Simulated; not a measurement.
# SiSO (1T monolayer (Janus)): G0W0 under other settings

A base run on SiSO (1T monolayer (Janus)), then changed inputs.

Program: an electronic-structure code. Level of theory: G0W0 on PBEsol, plane waves, PAW; PAW set soft_1. Results are calculated unless marked as measured.

In doubt: GW ran without a cut-off Coulomb interaction for the vacuum (step 5), so the values of those runs are not to be relied on.

### 1. Set-up

The cell holds 3 atoms: 1 Si, 1 O and 1 S. Its edges and angles: a = 2.982 Å, b = 2.982 Å, c = 27.700 Å, α = 90.0°, β = 90.0°, γ = 120.0°. Vacuum lies along c.

The structure was relaxed with PBEsol. The runs that relaxed it are not among those shown. The Coulomb interaction is cut off across the vacuum.

### 2. The base run: 6×6×1 mesh, 192 empty bands, screening to 54 eV, PAW set soft_1 files

Now the one-shot GW correction: screening in the RPA, then the self-energy of the levels asked for. This step takes PAW set soft_1 files.

input.yaml

```yaml
crystal:
  lattice:
    - [2.9816107688, 0.0, 0.0]
    - [-1.4908053844, 2.58215067, 0.0]
    - [0.0, 0.0, 27.7]
  atoms:
    - { symbol: Si, position: [0.0, 0.0, 0.509127614] }
    - { symbol: O, position: [0.3333333333, 0.6666666667, 0.540403649] }
    - { symbol: S, position: [0.6666666667, 0.3333333333, 0.459596351] }
  periodic: [true, true, false]
kpoints:
  mp_grid: { grid: [6, 6, 1] }
hamiltonian:
  xc: pbesol
  pseudopotentials: { kind: paw, paw: { folder: soft_1 }, xc_functional: pbe }
scf:
  occupations: { method: fixed }
gw:
  n_empty_bands: 192
  ecut_chi: 54.0
  qp_bands: [v2, c2]
  qp_kpoints: band_edges
  screening: { model: contour_deformation }
```

Command:

```console
$ dft run input.yaml --threads 4 --pin off --max-ram 17510MiB --backend cpu --events-out ev --progress --plain --runs-dir out
```

Numbers of over 12 decimals in the logs are rounded to 6 here.

Output:

```text
Engine: dft, aarch64-unknown-linux-gnu
Pseudopotentials: kind: paw
Pseudopotential: Si, paw, valence charge 4, recommended cutoff 420 eV (normal), soft_1/Si.paw
Pseudopotential: O, paw, valence charge 6, recommended cutoff 420 eV (normal), soft_1/O.paw
Pseudopotential: S, paw, valence charge 6, recommended cutoff 420 eV (normal), soft_1/S.paw
Functional definition: PBEsol
  exchange = pbesol_x
  correlation = pbesol_c
Crystal: 3 atoms, lattice volume = 213.261 Å³
Basis set: ecut = 420 eV, 4077 PW (Γ)
Bands: 12, of which v1, the nominal top of the filled ones, is band 8 counted from 1 (7 counted from 0)
Symmetry: 6 space group operations
Space group: P3m1 (ITA 156), of the structure as read, at distance tolerance 6.0e-5 Å
k-points: 7 of 36 (time reversal used)
Non-local potential: Si, projectors of the file, l = 0: 2, l = 1: 2, l = 2: 1
Non-local potential: O, projectors of the file, l = 0: 2, l = 1: 2, l = 2: 1
Non-local potential: S, projectors of the file, l = 0: 2, l = 1: 2, l = 2: 1
PAW form: soft (Blöchl's): semilocal exchange-correlation on the pseudo side does not see the compensation charge
PAW frozen core: Si, regenerated for the run's functional, and the local potential with it (the file was generated under x = pbe(κ = 0.804, μ = 0.219515), c = pbe(β = 0.066725))
PAW frozen core: O, regenerated for the run's functional, and the local potential with it (the file was generated under x = pbe(κ = 0.804, μ = 0.219515), c = pbe(β = 0.066725))
PAW frozen core: S, regenerated for the run's functional, and the local potential with it (the file was generated under x = pbe(κ = 0.804, μ = 0.219515), c = pbe(β = 0.066725))
PAW one-centre angular grid: Si, 110 points (default); XC on 64 Gauss nodes
PAW one-centre angular grid: O, 110 points (default); XC on 64 Gauss nodes
PAW one-centre angular grid: S, 110 points (default); XC on 64 Gauss nodes
Initial density: superposition of atomic densities (neutral atoms: chi_scale 0, normalization atom)
Initial wavefunctions: pseudopotential atomic-orbital guess
Functional: x = pbesol(κ = 0.804, μ = 0.123457), c = pbesol(β = 0.046)
SCF iter   1: F=—  HF=-2069.638288 eV  |F-HF|=—  |Δ(HF+E_count)|=         —  Δρ=4.45e-2  dr2=4.37e0  ethr=3.10e-3  ⟨swp⟩=10.0  Hψ=777  notcnv=0  defer=15
preconditioner: auto → none  [insulator: Δε(μ)=1.960 eV  Ē_g=12.400 eV  n_scr=14 (ndim 8)  ℏωp=9.5 eV  f_vac=0.772  ε∞_Penn≈1.6]
SCF iter   2: F=—  HF=-2069.163481 eV  |F-HF|=—  |Δ(HF+E_count)|=   4.75e-1  Δρ=3.84e-2  dr2=4.86e0  ethr=3.10e-3  ⟨swp⟩=6.6  Hψ=383  notcnv=0  defer=14
SCF iter   3: F=—  HF=-2068.656610 eV  |F-HF|=—  |Δ(HF+E_count)|=   5.07e-1  Δρ=1.43e-2  dr2=1.74e0  ethr=3.10e-3  ⟨swp⟩=6.9  Hψ=373  notcnv=0  defer=15
[...]
E_local      = -17492.598416  (includes V_loc(G=0)·N_el)
  E_nonlocal   = 107.300657
  E_hartree    = 8563.048515
  E_xc         = -217.167680
  E_vxc        = -224.598277  (∫ρ·V_xc dr)
  E_paw        = -1246.587720  (= ΣΔE_a)
  E_vpaw       = -54.169129  (= ΣTr[D̂ρ^β])
  E_aug_tail   = 0.000802  (compensation charges beyond the density's cutoff)
  E_ewald      = 7894.566984
  E_core_change = 0.128798  (= ΣΔE_core)
  E_smearing   = -0.000000  (= −TS)
  E_closure    = 0.000000  (closes the sum)
  Σ components = -2068.401446   (vs F -2068.401446, Δ=0.00e0)
--- Band table (eV; the first three rows and the last of 7) ---
  k-point 0: bands = [... 4 lower, -10.1598, -8.4498, -5.3754, -5.3754, -4.1968, -0.5506 (-0.5567°), -0.0290, 0.3867]
  k-point 1: bands = [... 4 lower, -10.4896, -8.1986, -7.7264, -5.9118, -3.0333, -0.5948 (-0.5948°), -0.0185, 0.6059]
  k-point 2: bands = [... 4 lower, -11.0642, -10.0179, -7.9567, -6.7226, -3.1697, -0.5598, 0.1919, 1.9917]
  k-point 6: bands = [... 4 lower, -12.1887, -11.5147, -8.4943, -7.7042, -1.9998, 0.0908, 1.5523, 2.3924]
  ° read free of the cell's end (the report's vacuum.weakly_bound_levels)
--- G₀W₀: contour deformation, 6 samples at zero and on the imaginary axis and 2 off it, 36 q-points, 192 empty bands' worth ---
  eigenvalues of the whole cell's RPA ε∞ on this k-mesh (on a slab, of 1 + 4πα/V) = 1.1289, 2.1867, 2.1867; static W/v taken at q = 0 is 0.628861
  gw.qp_kpoints: band_edges: 5 of 7 stored k-points solved, in 1 pass; an edge of the gap read off the rows below is read off those points alone
    valence top: of the k-points left out ik 4 came nearest to being solved in a further pass, in band 8 (counted from 1, as in the quasiparticle table): it holds the edge there only if its correction is more favourable than any solved in that band by at least 1.872 eV; those differ by 0.230 eV
    conduction bottom: of the k-points left out ik 5 came nearest to being solved in a further pass, in band 9 (counted from 1, as in the quasiparticle table): it holds the edge there only if its correction is more favourable than any solved in that band by at least 1.623 eV; those differ by 0.390 eV
    ik  band        ε_KS         Σx   Σc(E_QP)       V_xc       Z   E_QP_lin       E_QP  E_QP is
     0     7     -5.3754   -19.0133     1.8073   -16.6807  0.7828    -5.9054    -5.9007  root
     0     8     -5.3754   -19.0133     1.8073   -16.6807  0.7828    -5.9054    -5.9007  root
     0     9     -4.1968    -9.4817    -3.5105   -14.1169  0.8047    -3.0322    -3.0722  root
     0    10     -0.5506    -1.2280    -1.3784    -2.7790  0.9050    -0.3780    -0.3780  root
     1     7     -7.7264   -19.8752     2.7055   -16.5192  0.7603    -8.3883    -8.3769  root
     1     8     -5.9118   -19.2023     1.9933   -16.6640  0.7791    -6.4622    -6.4567  root
     1     9     -3.0333   -10.3428    -3.6121   -15.3131  0.7939    -1.6580    -1.6751  root
     1    10     -0.5948    -7.7760    -3.7469   -12.8309  0.7934     0.7155     0.7134  root
[...]
6     7     -8.4943   -23.2424     4.2380   -18.1862  0.7464    -9.3337    -9.3125  root
     6     8     -7.7042   -19.8732     2.7118   -16.4062  0.7649    -8.4729    -8.4594  root
     6     9     -1.9998   -10.5694    -3.7413   -15.8254  0.7786    -0.4493    -0.4851  root
     6    10      0.0908    -8.2280    -3.9765   -13.5716  0.7800     1.4707     1.4580  root
[key lines of the parts left out:]
SCF converged after 9 iterations
Free energy (F): -2068.401446 eV
Fermi energy:    -5.375410 eV
```

Wall time 28 s (4 threads of Arm Neoverse V1, shared host); peak memory 1.3 GiB; 1.8 min of CPU time.

Numbers from this step:

```
bands summed                                 : 200
plane waves in the screening matrix          : 183
q-points in the mesh                         : 36
G0W0 gap on the mesh                         : 2.828 eV
k of the valence top                         : 0, 0, 0
k of the conduction bottom                   : 0, 0, 0
starting gap on the mesh                     : 1.179 eV
Z at the valence top                         : 0.7828
Z at the conduction bottom                   : 0.8047
least direct G0W0 gap on the computed points : 2.828 eV
```

The gap on the mesh goes from 1.18 eV to 2.83 eV, a correction of +1.65 eV. Between the two edge states, bare exchange in place of the xc potential would open the gap by 6.97 eV, and correlation takes back 5.32 eV.

### 3. Variant: frequency model

input.yaml: that of step 2 with these lines changed.

```diff
@@ -22,2 +22,2 @@
   qp_kpoints: band_edges
-  screening: { model: contour_deformation }
+  screening: { model: godby_needs }
```

Output:

```text
[...]
Crystal: 3 atoms, lattice volume = 213.261 Å³
Basis set: ecut = 420 eV, 4077 PW (Γ)
Bands: 12, of which v1, the nominal top of the filled ones, is band 8 counted from 1 (7 counted from 0)
[... 1 set-up line left out ...]
[...]
k-points: 7 of 36 (time reversal used)
[...]
SCF iter   1: F=—  HF=-2069.638288 eV  |F-HF|=—  |Δ(HF+E_count)|=         —  Δρ=4.45e-2  dr2=4.37e0  ethr=3.10e-3  ⟨swp⟩=10.0  Hψ=777  notcnv=0  defer=15
[...]
SCF iter   9: F=-2068.401446 eV  HF=-2068.401446 eV  |F-HF|=9.68e-10  |Δ(HF+E_count)|=   2.89e-8  Δρ=3.80e-6  dr2=1.46e-8  ethr=6.25e-10  ⟨swp⟩=18.0  Hψ=838  notcnv=0
SCF 1 converged in 9 iterations: F = -2068.401446 eV  dr2 = 1.46e-8
[...]
NSCF: frozen V_eff on 7 k-points
G₀W₀ screening: q 1/7
[... further progress lines ...]
SCF converged after 9 iterations
Free energy (F): -2068.401446 eV
[...]
0     7     -5.3754   -19.0133     1.7937   -16.6807  0.8040    -5.9160    -5.9143  root
     0     8     -5.3754   -19.0133     1.7937   -16.6807  0.8040    -5.9160    -5.9143  root
     0     9     -4.1968    -9.4817    -3.4698   -14.1169  0.8245    -3.0221    -3.0315  root
     0    10     -0.5506    -1.2280    -1.3816    -2.7790  0.9189    -0.3810    -0.3812  root
     1     7     -7.7264   -19.8752     2.6570   -16.5192  0.7920    -8.4293    -8.4254  root
     1     8     -5.9118   -19.2023     1.9759   -16.6640  0.8014    -6.4761    -6.4741  root
     1     9     -3.0333   -10.3428    -3.5808   -15.3131  0.8163    -1.6296    -1.6439  root
     1    10     -0.5948    -7.7760    -3.7132   -12.8309  0.8221     0.7606     0.7469  root
[...]
6     7     -8.4943   -23.2424     4.1840   -18.1862  0.7768    -9.3737    -9.3665  root
     6     8     -7.7042   -19.8732     2.6769   -16.4062  0.7923    -8.4991    -8.4943  root
     6     9     -1.9998   -10.5694    -3.6737   -15.8254  0.8048    -0.3978    -0.4174  root
     6    10      0.0908    -8.2280    -3.9197   -13.5716  0.8111     1.5318     1.5148  root
[key lines of the parts left out:]
Fermi energy:    -5.375410 eV
```

Elapsed: 28 s, on 4 threads; peak memory 1.3 GiB; 1.8 min of CPU time.

The G0W0 gap on the mesh is 2.883 eV.

Against the base:

```
        setting                 base       variant
frequency model  contour deformation  plasmon pole
```

```
                                    quantity  variant   base
                    starting gap on the mesh    1.179  1.179
                        G0W0 gap on the mesh    2.883  2.828
least direct G0W0 gap on the computed points    2.883  2.828
                        Z at the valence top    0.804  0.783
                  Z at the conduction bottom    0.824  0.805
```

### 4. Variant: taller cell

The cell differs from the one that the last finished run ended in (c 27.700 → 39.700 Å).

input.yaml, the sections that differ from step 3:

```yaml
crystal:
  lattice:
    - [2.9816107688, 0.0, 0.0]
    - [-1.4908053844, 2.58215067, 0.0]
    - [0.0, 0.0, 39.7]
  atoms:
    - { symbol: Si, position: [0.0, 0.0, 0.5063686374] }
    - { symbol: O, position: [0.3333333333, 0.6666666667, 0.5281909592] }
    - { symbol: S, position: [0.6666666667, 0.3333333333, 0.4718090408] }
  periodic: [true, true, false]
gw:
  n_empty_bands: 275
  ecut_chi: 54.0
  qp_bands: [v2, c2]
  qp_kpoints: band_edges
  screening: { model: contour_deformation }
# kpoints, hamiltonian, scf: as in step 3
```

Output:

```text
[...]
Crystal: 3 atoms, lattice volume = 305.649 Å³
Basis set: ecut = 420 eV, 5809 PW (Γ)
Bands: 12, of which v1, the nominal top of the filled ones, is band 8 counted from 1 (7 counted from 0)
[... 1 set-up line left out ...]
[...]
k-points: 7 of 36 (time reversal used)
[...]
SCF iter   1: F=—  HF=-2069.638840 eV  |F-HF|=—  |Δ(HF+E_count)|=         —  Δρ=3.71e-2  dr2=4.37e0  ethr=3.10e-3  ⟨swp⟩=10.4  Hψ=817  notcnv=0  defer=17
[...]
SCF iter   9: F=-2068.401520 eV  HF=-2068.401520 eV  |F-HF|=2.19e-8  |Δ(HF+E_count)|=   1.24e-7  Δρ=4.14e-6  dr2=4.99e-8  ethr=6.25e-10  ⟨swp⟩=22.3  Hψ=863  notcnv=0
SCF 1 converged in 9 iterations: F = -2068.401520 eV  dr2 = 4.99e-8
[...]
G₀W₀ screening: q 1/7
[... further progress lines ...]
SCF converged after 9 iterations
Free energy (F): -2068.401520 eV
[...]
Internal energy: -2068.401520 eV  (E = F + TS)
[...]
0     7     -5.3755   -19.0133     1.8042   -16.6808  0.7827    -5.9087    -5.9039  root
     0     8     -5.3755   -19.0133     1.8042   -16.6808  0.7827    -5.9087    -5.9039  root
     0     9     -4.1970    -9.4817    -3.5124   -14.1168  0.8047    -3.0348    -3.0743  root
     0    10     -0.5630    -1.1495    -1.3096    -2.6173  0.9080    -0.4049    -0.4048  root
     1     7     -7.7266   -19.8749     2.7030   -16.5190  0.7602    -8.3910    -8.3795  root
     1     8     -5.9120   -19.2023     1.9904   -16.6641  0.7790    -6.4653    -6.4597  root
     1     9     -3.0335   -10.3428    -3.6149   -15.3130  0.7938    -1.6610    -1.6782  root
     1    10     -0.5950    -7.7716    -3.7473   -12.8240  0.7934     0.7119     0.7101  root
[...]
6     7     -8.4946   -23.2424     4.2366   -18.1862  0.7463    -9.3353    -9.3141  root
     6     8     -7.7044   -19.8732     2.7093   -16.4062  0.7649    -8.4757    -8.4621  root
     6     9     -2.0000   -10.5694    -3.7441   -15.8254  0.7785    -0.4525    -0.4881  root
     6    10      0.0906    -8.2280    -3.9789   -13.5717  0.7800     1.4680     1.4555  root
[key lines of the parts left out:]
Fermi energy:    -5.375540 eV
```

Elapsed: 73 s, on 4 threads; peak memory 2.2 GiB; 4.6 min of CPU time.

The G0W0 gap on the mesh is 2.830 eV.

Against the base:

```
        setting  base  variant
    empty bands   192      275
cell height (Å)  27.7     39.7
```

```
                                    quantity  variant   base
                    starting gap on the mesh    1.179  1.179
                        G0W0 gap on the mesh    2.830  2.828
least direct G0W0 gap on the computed points    2.830  2.828
                        Z at the valence top    0.783  0.783
                  Z at the conduction bottom    0.805  0.805
```

### 5. Variant: repeated sheets, Coulomb interaction not cut

The cell differs from the one that the last finished run ended in (c 39.700 → 26.200 Å).

input.yaml, the sections that differ from step 4:

```yaml
crystal:
  lattice:
    - [2.9816107688, 0.0, 0.0]
    - [-1.4908053844, 2.58215067, 0.0]
    - [0.0, 0.0, 26.2]
  atoms:
    - { symbol: Si, position: [0.0, 0.0, 0.5096501873] }
    - { symbol: O, position: [0.3333333333, 0.6666666667, 0.5427168351] }
    - { symbol: S, position: [0.6666666667, 0.3333333333, 0.4572831649] }
  periodic: [true, true, true]
gw:
  n_empty_bands: 181
  ecut_chi: 54.0
  qp_bands: [v2, c2]
  qp_kpoints: band_edges
  screening: { model: contour_deformation }
# kpoints, hamiltonian, scf: as in step 4
```

Output:

```text
[...]
Crystal: 3 atoms, lattice volume = 201.713 Å³
Basis set: ecut = 420 eV, 3855 PW (Γ)
Bands: 12, of which v1, the nominal top of the filled ones, is band 8 counted from 1 (7 counted from 0)
[... 1 set-up line left out ...]
[...]
k-points: 7 of 36 (time reversal used)
[...]
SCF iter   1: F=—  HF=-2069.640813 eV  |F-HF|=—  |Δ(HF+E_count)|=         —  Δρ=4.57e-2  dr2=4.34e0  ethr=3.10e-3  ⟨swp⟩=7.1  Hψ=686  notcnv=0  defer=14
[...]
SCF iter   9: F=-2068.401569 eV  HF=-2068.401569 eV  |F-HF|=2.96e-9  |Δ(HF+E_count)|=   1.99e-8  Δρ=2.12e-6  dr2=4.73e-9  ethr=6.25e-10  ⟨swp⟩=13.0  Hψ=614  notcnv=0
SCF 1 converged in 9 iterations: F = -2068.401569 eV  dr2 = 4.73e-9
[...]
G₀W₀ screening: q 1/7
[... further progress lines ...]
SCF converged after 9 iterations
Free energy (F): -2068.401569 eV
[...]
Internal energy: -2068.401569 eV  (E = F + TS)
[...]
0     7     -2.6776   -19.0216     1.8627   -16.6806  0.7805    -3.1598    -3.1559  root
     0     8     -2.6776   -19.0216     1.8627   -16.6806  0.7805    -3.1598    -3.1559  root
     0     9     -1.5017    -9.4699    -3.5427   -14.1207  0.8023    -0.3560    -0.3937  root
     0    10      2.1835    -1.2567    -1.4414    -2.8319  0.9027     2.3177     2.3174  root
     1     7     -5.0293   -19.8805     2.7584   -16.5151  0.7581    -5.6461    -5.6363  root
     1     8     -3.2141   -19.2109     2.0489   -16.6636  0.7768    -3.7170    -3.7125  root
     1     9     -0.3386   -10.3333    -3.6429   -15.3160  0.7915     1.0160     1.0013  root
     1    10      2.1048    -7.8245    -3.7979   -12.9146  0.7903     3.3952     3.3970  root
[...]
6     7     -5.7996   -23.2540     4.2950   -18.1833  0.7442    -6.5943    -6.5754  root
     6     8     -5.0062   -19.8896     2.7694   -16.4057  0.7627    -5.7331    -5.7206  root
     6     9      0.6979   -10.5616    -3.7738   -15.8301  0.7764     2.2264     2.1926  root
     6    10      2.7897    -8.2172    -4.0081   -13.5753  0.7779     4.1501     4.1397  root
[key lines of the parts left out:]
Fermi energy:    -2.677557 eV
```

Wall time 25 s (4 threads); peak memory 1.1 GiB; 90 s of CPU time.

Against the base:

```
        setting               base  variant
    empty bands                192      181
cell height (Å)               27.7     26.2
Coulomb cut-off  across the vacuum     none
```

```
                                    quantity  variant   base
                    starting gap on the mesh    1.176  1.179
                        G0W0 gap on the mesh    2.762  2.828
least direct G0W0 gap on the computed points    2.762  2.828
                        Z at the valence top    0.780  0.783
                  Z at the conduction bottom    0.802  0.805
```

### 6. Results

```json
{
 "base": "2.83 eV, 28 s",
 "frequency model": "2.88 eV, 28 s",
 "taller cell": "2.83 eV, 73 s",
 "repeated sheets, Coulomb interaction not cut": "2.76 eV, 25 s"
}
```

Frequency model: the gap moves by +0.05 eV. Taller cell: the gap moves by +0.001 eV and the time by a factor of 2.6. The variant differs from the base in empty bands and cell height together, so the change can't be laid to one of them. Repeated sheets, Coulomb interaction not cut: the gap moves by −0.07 eV; such settings are too crude to quote. The variant differs from the base in empty bands, cell height and Coulomb cut-off together, so the change can't be laid to one of them. All runs here use a coarse mesh and modest cutoffs; they test settings and are not final values. The mesh in the plane is coarse for a sheet; gap and any exciton binding can still move on denser ones.

[Paths, hosts, dates, memory and timing lines, banners, echoed tables and standing remarks are left out of the program output.]

[Logs are printed without paths, hosts, clocks, repeated set-up lines and the standing remarks that a program may print on its own settings, such as how far it seeks lower states.]

[Runs of the session that timed out or met a known fault of the program may be left out.]

[Cells called generated may have been cut or substituted from an entry of the Crystallography Open Database or the Materials Project.]

[Hosts, paths, dates, database ids (printed as entryN), source tags and the programs' standing remarks are cut or masked in the printed files.]
